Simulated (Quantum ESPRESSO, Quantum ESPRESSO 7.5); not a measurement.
# 1T-HfS2, 1 layer, rectangular cell: a series in strain along the first axis

What law, if any, do the results for 1T-HfS2, 1 layer, rectangular cell follow against strain along the first axis?

Program: Quantum ESPRESSO 7.5. Level of theory: plane-wave DFT, PBE, GBRV ultrasoft pseudopotentials. Results are calculated unless marked as measured.

This is a report of a sequence of runs, with most program output left out.

## Step 1: Starting point

The cell holds 6 atoms: 4 S and 2 Hf. Its edges and angles: a = 3.640 Å, b = 6.305 Å, c = 18.212 Å, α = 90.0°, β = 90.0°, γ = 90.0°. It derives from HfS2. Vacuum lies along c.

Set-up: Cell and atoms are first relaxed; each strained cell is then held, the other axis too, and the atoms relax in it. A periodic run with 15 Å of vacuum in the starting cell gives the vacuum levels, and bands follow along a path.

Members -2, -1, 0, 1 and 2 took the same steps and show in the table alone.

## Step 2: Variable-cell relaxation of the reference

What the set-up leaves free in this member is relaxed.

ref.relax.in

```
&control
  prefix = 'ref.relax'
  outdir = './out'
  pseudo_dir = './pseudo'
  nstep = 80
  forc_conv_thr = 0.0004
  calculation = 'vc-relax'
  etot_conv_thr = 1e-06
/
&system
  ibrav = 0
  nat = 6
  ntyp = 2
  ecutwfc = 50
  ecutrho = 250
  occupations = 'smearing'
  smearing = 'fd'
  degauss = 0.004
/
&electrons
  conv_thr = 1e-09
  mixing_beta = 0.4
  electron_maxstep = 120
  mixing_mode = 'plain'
/
&ions
/
&cell
  cell_dofree = '2Dxy'
  press_conv_thr = 0.3
/
ATOMIC_SPECIES
  S   32.0600  s_pbe_v1.4.uspp.F.UPF
  Hf  178.4900  hf_pbe_v1.uspp.F.UPF
CELL_PARAMETERS angstrom
  3.64000000000000 0.00000000000000 0.00000000000000
  0.00000000000000 6.30466493955071 0.00000000000000
  0.00000000000000 0.00000000000000 18.21215919074174
ATOMIC_POSITIONS crystal
  S   0.500000000000 0.166666666600 0.411812785154
  S   0.000000000000 0.666666666600 0.411812785154
  Hf  0.000000000000 0.000000000000 0.500000000000
  Hf  0.500000000000 0.500000000000 0.500000000000
  S   0.000000000000 0.333333333300 0.588187214846
  S   0.500000000000 0.833333333300 0.588187214846
K_POINTS automatic
  8 4 1 0 0 0
```

On the command line:

```bash
$ OMP_NUM_THREADS=1 mpirun -n 4 pw.x -nk 2 -in ref.relax.in > ref.relax.out
```

Wall time 15 min (4 MPI ranks of Arm Neoverse V1, shared host); peak memory 1.7 GiB; 59 min of CPU time.

Relaxation path:

```tsv
step	energy less that of the first step (eV)	largest force (eV/Å)	volume (Å³)
1	0.0000	1.7025	417.95
2	-0.2316	1.3127	415.64
3	-0.4110	0.8577	413.37
4	-0.5270	0.1323	410.71
5	-0.5317	0.0387	411.23
6	-0.5371	0.0200	412.64
7	-0.5430	0.0506	414.75
8	-0.5490	0.0551	417.95
9	-0.5514	0.0264	421.06
10	-0.5515	0.0099	421.24
11	-0.5515	0.0003	421.18
12	-0.5515	0.0000	421.16
13	-0.5508	0.0008	421.16
```

```tsv
cell as run	before	after	change
a (Å)	3.640	3.655	+0.4 %
b (Å)	6.305	6.328	+0.4 %
```

The atoms that moved most (Å, along periodic axes as changes of fractional coordinates times the final cell, across vacuum about the mean position):

```tsv
atom	dx	dy	dz	length
S5	0.000	0.000	-0.163	0.163
S2	0.000	0.000	0.163	0.163
S6	0.000	0.000	-0.163	0.163
S1	0.000	0.000	0.163	0.163
```

The relaxed structure:

```cif
data_structure
_symmetry_space_group_name_H-M 'P 1'
_symmetry_Int_Tables_number 1
_cell_length_a 3.6547
_cell_length_b 6.3276
_cell_length_c 18.2122
_cell_angle_alpha 90.000
_cell_angle_beta 90.000
_cell_angle_gamma 90.000
_cell_volume 421.16
loop_
_atom_site_label
_atom_site_type_symbol
_atom_site_fract_x
_atom_site_fract_y
_atom_site_fract_z
_atom_site_occupancy
S1 S 0.50000 0.16664 0.42077 1
S2 S 0.00000 0.66664 0.42077 1
Hf3 Hf 0.00000 0.00000 0.50000 1
Hf4 Hf 0.50000 0.50000 0.50000 1
S5 S 0.00000 0.33336 0.57923 1
S6 S 0.50000 0.83336 0.57923 1
```

 The last row is no step: it is a fresh SCF in the final cell with a new plane-wave basis, +1 meV from the row before.

Numbers from this step:

```
free energy  : -5646.6747 eV
Fermi energy : -1.446 eV
```

## Step 3: Relaxation with pw.x, -4 %

m0.relax.in

```
&control
  prefix = 'm0.relax'
  outdir = './out'
  pseudo_dir = './pseudo'
  nstep = 40
  forc_conv_thr = 0.0003
  calculation = 'relax'
  tstress = .true.
/
&system
  ibrav = 0
  nat = 6
  ntyp = 2
  ecutwfc = 50
  ecutrho = 250
  occupations = 'smearing'
  smearing = 'fd'
  degauss = 0.002
/
&electrons
  conv_thr = 1e-09
  mixing_beta = 0.4
  electron_maxstep = 120
  mixing_mode = 'plain'
/
&ions
/
ATOMIC_SPECIES
  S   32.0600  s_pbe_v1.4.uspp.F.UPF
  Hf  178.4900  hf_pbe_v1.uspp.F.UPF
CELL_PARAMETERS angstrom
  3.50851817184000 0.00000000000000 0.00000000000000
  0.00000000000000 6.32755467500000 0.00000000000000
  0.00000000000000 0.00000000000000 18.21215919100000
ATOMIC_POSITIONS crystal
  S   0.500000000000 0.166642535900 0.420767098700
  S   0.000000000000 0.666642506000 0.420767099700
  Hf  0.000000000000 0.000000000000 0.500000000000
  Hf  0.500000000000 0.500000000000 0.500000000000
  S   0.000000000000 0.333357493900 0.579232900300
  S   0.500000000000 0.833357464000 0.579232901300
K_POINTS automatic
  8 4 1 0 0 0
```

On the command line:

```bash
$ OMP_NUM_THREADS=1 mpirun -n 4 pw.x -nk 2 -in m0.relax.in > m0.relax.out
```

Elapsed: 8.2 min, on 4 MPI ranks; peak memory 1.7 GiB.

The steps of the relaxation:

```tsv
step	energy less that of the first step (eV)	largest force (eV/Å)
1	0.0000	0.4643
2	-0.0154	0.3421
3	-0.0270	0.2110
4	-0.0343	0.0360
5	-0.0344	0.0277
6	-0.0345	0.0216
7	-0.0346	0.0119
8	-0.0346	0.0030
```

The atoms that moved most (Å):

```tsv
atom	dx	dy	dz	length
S1	0.000	0.019	-0.033	0.038
S6	0.000	-0.019	0.033	0.038
S5	0.000	-0.019	0.033	0.038
S2	0.000	0.019	-0.033	0.038
```

Final coordinates:

```xyz
6
Lattice="3.5085 0.0000 0.0000 0.0000 6.3276 0.0000 0.0000 0.0000 18.2122" Properties=species:S:1:pos:R:3
S     1.7543    1.0737    7.6298
S     0.0000    4.2374    7.6298
Hf    0.0000    0.0000    9.1061
Hf    1.7543    3.1638    9.1061
S     0.0000    2.0901   10.5824
S     1.7543    5.2539   10.5824
```

The relaxation lowers the energy by 6 meV an atom.

Read from the output:

| Item | Value |
| --- | --- |
| free energy | -5646.5783 eV |
| Fermi energy | -1.206 eV |

## Step 4: Ground state, -4 %

The self-consistent run of this member.

m0.scf.in

```
&control
  prefix = 'm0.scf'
  outdir = './out'
  pseudo_dir = './pseudo'
  calculation = 'scf'
  tprnfor = .true.
/
&system
  ibrav = 0
  nat = 6
  ntyp = 2
  ecutwfc = 40
  ecutrho = 200
  occupations = 'smearing'
  smearing = 'fd'
  degauss = 0.002
  nbnd = 28
/
&electrons
  conv_thr = 1e-09
  mixing_beta = 0.4
  electron_maxstep = 120
  mixing_mode = 'plain'
/
ATOMIC_SPECIES
  S   32.0600  s_pbe_v1.4.uspp.F.UPF
  Hf  178.4900  hf_pbe_v1.uspp.F.UPF
CELL_PARAMETERS angstrom
  3.50851817184000 0.00000000000000 0.00000000000000
  0.00000000000000 6.32755467500000 0.00000000000000
  0.00000000000000 0.00000000000000 18.21215919100000
ATOMIC_POSITIONS crystal
  S   0.500000000000 0.169679260900 0.418937320600
  S   0.000000000000 0.669679194200 0.418937332600
  Hf  0.000000000000 0.000000000000 0.500000000000
  Hf  0.500000000000 0.500000000000 0.500000000000
  S   0.000000000000 0.330320805700 0.581062667400
  S   0.500000000000 0.830320739000 0.581062679400
K_POINTS automatic
  8 4 1 0 0 0
```

On the command line:

```bash
$ OMP_NUM_THREADS=1 mpirun -n 4 pw.x -nk 2 -in m0.scf.in > m0.scf.out
```

Wall time 52 s (4 MPI ranks); peak memory 1.2 GiB; 3.5 min of CPU time.

Read from the output:

| Item | Value |
| --- | --- |
| free energy | -5646.5598 eV |
| Fermi energy | -1.210 eV |
| valence top, on the run's zero | -1.672 eV |
| conduction bottom, on the run's zero | -0.7418 eV |
| gap by band count | 0.9300 eV |

## Step 5: Potential by pp.x, -4 %

plot_num = 11 writes the bare and Hartree potential, from which vacuum levels or, in a crystal, the mean potential are read.

m0.pot.in

```
&inputpp
  prefix = 'm0.scf'
  outdir = './out'
  filplot = 'm0.pot.dat'
  plot_num = 11
/
```

On the command line:

```bash
$ OMP_NUM_THREADS=1 mpirun -n 4 pp.x -in m0.pot.in > m0.pot.out
```

Wall time 1.4 s (4 MPI ranks); peak memory 0.23 GiB.

Read from the output:

| Item | Value |
| --- | --- |
| slope of the potential above | 2.70e-5 eV/Å |
| upper vacuum line continued to the top atoms, over the valence top | 6.156 eV |
| slope of the potential below | -1.43e-5 eV/Å |
| lower vacuum line continued to the bottom atoms, over the valence top | 6.156 eV |
| vacuum level at the upper face over the valence top of the mesh | 6.156 eV |
| vacuum level at the lower face over the valence top of the mesh | 6.156 eV |

Electrostatic potential energy of an electron; zero at the highest filled level of the SCF mesh. Table of potential energy, planar mean by z:

z (Å), potential energy, planar mean (eV) and a bar from the least value:
```
      0.0       6.16 ##############################
      0.5       6.16 ##############################
      1.0       6.16 ##############################
      1.5       6.16 ##############################
      2.0       6.16 ##############################
      2.5       6.16 ##############################
      3.0       6.16 ##############################
      3.5       6.16 ##############################
      4.0       6.16 ##############################
      4.5       6.15 ##############################
      5.0       6.15 ##############################
      5.5       6.11 ##############################
      6.0       5.92 ##############################
      6.5       5.00 ############################
      7.0       0.58 ###################
      7.5      -8.62 ##
      8.0      -7.77 ####
      8.5      -5.44 ########
      9.0      -5.36 ########
      9.5      -5.69 ########
     10.0      -5.87 #######
     10.5      -9.68 
     11.0      -3.63 ###########
     11.5       3.90 ##########################
     12.0       5.69 #############################
     12.5       6.06 ##############################
     13.0       6.14 ##############################
     13.5       6.15 ##############################
     14.0       6.15 ##############################
     14.5       6.16 ##############################
     15.0       6.16 ##############################
     15.5       6.16 ##############################
     16.0       6.16 ##############################
     16.5       6.16 ##############################
     17.0       6.16 ##############################
     17.5       6.16 ##############################
     18.0       6.16 ##############################
```

## Step 6: Band structure, -4 %

Bands along a path place the edges.

m0.bands.in is the input of step 4 with these lines changed:

```diff
@@ -1,7 +1,6 @@
 &control
-  prefix = 'm0.scf'
+  prefix = 'm0.bands'
   outdir = './out'
   pseudo_dir = './pseudo'
-  calculation = 'scf'
-  tprnfor = .true.
+  calculation = 'bands'
 /
@@ -16,6 +15,6 @@
   degauss = 0.002
-  nbnd = 28
+  nbnd = 30
 /
 &electrons
-  conv_thr = 1e-09
+  conv_thr = 1e-07
   mixing_beta = 0.4
@@ -38,3 +37,8 @@
   S   0.500000000000 0.830320739000 0.581062679400
-K_POINTS automatic
-  8 4 1 0 0 0
+K_POINTS crystal_b
+5
+  0.0000000000 0.0000000000 0.0000000000 12
+  0.5000000000 0.0000000000 0.0000000000 12
+  0.5000000000 0.5000000000 0.0000000000 12
+  0.0000000000 0.5000000000 0.0000000000 12
+  0.0000000000 0.0000000000 0.0000000000 1
```

On the command line:

```bash
$ cp -r out/m0.scf.save out/m0.bands.save
$ cp out/m0.scf.xml out/m0.bands.xml
$ OMP_NUM_THREADS=1 mpirun -n 4 pw.x -nk 4 -in m0.bands.in > m0.bands.out
```

It took 87 s on 4 MPI ranks; peak memory 0.57 GiB.

Read from the output:

```
conduction bottom, on the run's zero : -0.7419 eV
gap by band count                    : 0.9299 eV
```

Band numbers count within the set of bands kept for display. Electronic bands along the path, in eV, zero at the highest filled level of the SCF mesh; v1 is the highest filled band, c1 the lowest empty one:

```tsv
point	v4	v3	v2	v1	c1	c2	c3	c4
Γ	-1.19	-0.95	-0.25	0.00	0.93	1.75	2.13	2.54
halfway	-2.04	-1.84	-1.30	-0.68	2.17	2.29	2.50	3.47
X	-2.28	-2.28	-1.49	-1.49	2.46	2.46	2.79	2.79
halfway	-1.93	-1.93	-1.49	-1.49	1.59	1.59	3.56	3.56
S	-1.49	-1.49	-1.26	-1.26	0.99	0.99	3.98	3.98
halfway	-1.79	-1.79	-1.01	-1.01	1.87	1.87	2.95	2.95
Y	-0.86	-0.86	-0.82	-0.82	1.35	1.35	3.35	3.35
halfway	-1.28	-0.97	-0.89	-0.36	1.03	1.75	2.61	2.91
Γ	-1.19	-0.95	-0.25	0.00	0.93	1.75	2.13	2.54
```

Along this path the valence top lies at Γ and the conduction bottom at Γ.

## Step 7: Relaxing the ions, -3 %

m1.relax.in

```
&control
  prefix = 'm1.relax'
  outdir = './out'
  pseudo_dir = './pseudo'
  nstep = 40
  forc_conv_thr = 0.0003
  calculation = 'relax'
  tstress = .true.
/
&system
  ibrav = 0
  nat = 6
  ntyp = 2
  ecutwfc = 50
  ecutrho = 250
  occupations = 'smearing'
  smearing = 'fd'
  degauss = 0.002
/
&electrons
  conv_thr = 1e-09
  mixing_beta = 0.4
  electron_maxstep = 120
  mixing_mode = 'plain'
/
&ions
/
ATOMIC_SPECIES
  S   32.0600  s_pbe_v1.4.uspp.F.UPF
  Hf  178.4900  hf_pbe_v1.uspp.F.UPF
CELL_PARAMETERS angstrom
  3.54506523613000 0.00000000000000 0.00000000000000
  0.00000000000000 6.32755467500000 0.00000000000000
  0.00000000000000 0.00000000000000 18.21215919100000
ATOMIC_POSITIONS crystal
  S   0.500000000000 0.166642535900 0.420767098700
  S   0.000000000000 0.666642506000 0.420767099700
  Hf  0.000000000000 0.000000000000 0.500000000000
  Hf  0.500000000000 0.500000000000 0.500000000000
  S   0.000000000000 0.333357493900 0.579232900300
  S   0.500000000000 0.833357464000 0.579232901300
K_POINTS automatic
  8 4 1 0 0 0
```

On the command line:

```bash
$ OMP_NUM_THREADS=1 mpirun -n 4 pw.x -nk 2 -in m1.relax.in > m1.relax.out
```

It took 8 min on 4 MPI ranks; peak memory 1.7 GiB; 32 min of CPU time.

The steps of the relaxation:

```tsv
step	energy less that of the first step (eV)	largest force (eV/Å)
1	0.0000	0.3379
2	-0.0082	0.2519
3	-0.0145	0.1593
4	-0.0187	0.0317
5	-0.0188	0.0208
6	-0.0188	0.0172
7	-0.0189	0.0115
8	-0.0189	0.0020
```

The atoms that moved most (Å):

```tsv
atom	dx	dy	dz	length
S5	0.000	-0.014	0.025	0.029
S2	0.000	0.014	-0.025	0.029
S1	0.000	0.014	-0.025	0.029
S6	0.000	-0.014	0.025	0.029
```

The relaxed structure:

```xyz
6
Lattice="3.5451 0.0000 0.0000 0.0000 6.3276 0.0000 0.0000 0.0000 18.2122" Properties=species:S:1:pos:R:3
S     1.7725    1.0686    7.6380
S     0.0000    4.2323    7.6380
Hf    0.0000    0.0000    9.1061
Hf    1.7725    3.1638    9.1061
S     0.0000    2.0952   10.5741
S     1.7725    5.2590   10.5741
```

The relaxation lowers the energy by 3 meV an atom.

Read from the output:

```
free energy  : -5646.6224 eV
Fermi energy : -1.270 eV
```

## Step 8: SCF with pw.x, -3 %

m1.scf.in

```
&control
  prefix = 'm1.scf'
  outdir = './out'
  pseudo_dir = './pseudo'
  calculation = 'scf'
  tprnfor = .true.
/
&system
  ibrav = 0
  nat = 6
  ntyp = 2
  ecutwfc = 40
  ecutrho = 200
  occupations = 'smearing'
  smearing = 'fd'
  degauss = 0.002
  nbnd = 28
/
&electrons
  conv_thr = 1e-09
  mixing_beta = 0.4
  electron_maxstep = 120
  mixing_mode = 'plain'
/
ATOMIC_SPECIES
  S   32.0600  s_pbe_v1.4.uspp.F.UPF
  Hf  178.4900  hf_pbe_v1.uspp.F.UPF
CELL_PARAMETERS angstrom
  3.54506523613000 0.00000000000000 0.00000000000000
  0.00000000000000 6.32755467500000 0.00000000000000
  0.00000000000000 0.00000000000000 18.21215919100000
ATOMIC_POSITIONS crystal
  S   0.500000000000 0.168873090100 0.419390935500
  S   0.000000000000 0.668873182100 0.419390924200
  Hf  0.000000000000 0.000000000000 0.500000000000
  Hf  0.500000000000 0.500000000000 0.500000000000
  S   0.000000000000 0.331126817800 0.580609075800
  S   0.500000000000 0.831126909800 0.580609064500
K_POINTS automatic
  8 4 1 0 0 0
```

On the command line:

```bash
$ OMP_NUM_THREADS=1 mpirun -n 4 pw.x -nk 2 -in m1.scf.in > m1.scf.out
```

Elapsed: 59 s, on 4 MPI ranks; peak memory 1.2 GiB; 3.9 min of CPU time.

Read from the output:

- free energy: -5646.6049 eV
- valence top, on the run's zero: -1.791 eV
- conduction bottom, on the run's zero: -0.7430 eV
- gap by band count: 1.048 eV

## Step 9: Relaxing the ions, 3 %

m7.relax.in

```
&control
  prefix = 'm7.relax'
  outdir = './out'
  pseudo_dir = './pseudo'
  nstep = 40
  forc_conv_thr = 0.0003
  calculation = 'relax'
  tstress = .true.
/
&system
  ibrav = 0
  nat = 6
  ntyp = 2
  ecutwfc = 50
  ecutrho = 250
  occupations = 'smearing'
  smearing = 'fd'
  degauss = 0.002
/
&electrons
  conv_thr = 1e-09
  mixing_beta = 0.4
  electron_maxstep = 120
  mixing_mode = 'plain'
/
&ions
/
ATOMIC_SPECIES
  S   32.0600  s_pbe_v1.4.uspp.F.UPF
  Hf  178.4900  hf_pbe_v1.uspp.F.UPF
CELL_PARAMETERS angstrom
  3.76434762187000 0.00000000000000 0.00000000000000
  0.00000000000000 6.32755467500000 0.00000000000000
  0.00000000000000 0.00000000000000 18.21215919100000
ATOMIC_POSITIONS crystal
  S   0.500000000000 0.166642535900 0.420767098700
  S   0.000000000000 0.666642506000 0.420767099700
  Hf  0.000000000000 0.000000000000 0.500000000000
  Hf  0.500000000000 0.500000000000 0.500000000000
  S   0.000000000000 0.333357493900 0.579232900300
  S   0.500000000000 0.833357464000 0.579232901300
K_POINTS automatic
  8 4 1 0 0 0
```

On the command line:

```bash
$ OMP_NUM_THREADS=1 mpirun -n 4 pw.x -nk 2 -in m7.relax.in > m7.relax.out
```

Elapsed: 9.5 min, on 4 MPI ranks; peak memory 1.7 GiB.

Relaxation path:

```tsv
step	energy less that of the first step (eV)	largest force (eV/Å)
1	0.0000	0.2825
2	-0.0059	0.2232
3	-0.0108	0.1583
4	-0.0150	0.0631
5	-0.0157	0.0220
6	-0.0158	0.0184
7	-0.0158	0.0140
8	-0.0158	0.0073
```

The atoms that moved most (Å):

```tsv
atom	dx	dy	dz	length
S1	0.000	-0.012	0.026	0.028
S6	0.000	0.012	-0.026	0.028
S2	0.000	-0.012	0.026	0.028
S5	0.000	0.012	-0.026	0.028
```

The relaxation lowers the energy by 3 meV an atom.

This step gave:

- free energy: -5646.6222 eV
- Fermi energy: -1.516 eV

[end of part 1 of 2]

[Logs are printed without paths, hosts, clocks, repeated set-up lines and the standing remarks that a program may print on its own settings, such as how far it seeks lower states.]

[Hosts, paths, dates, database ids (printed as entryN), source tags and the programs' standing remarks are cut or masked in the printed files.]

[Maps of the electrostatic potential energy from the unnamed code leave out the sawtooth potential of an applied field or a dipole correction, so their vacuum need not be flat; planar profiles and work functions include it.]
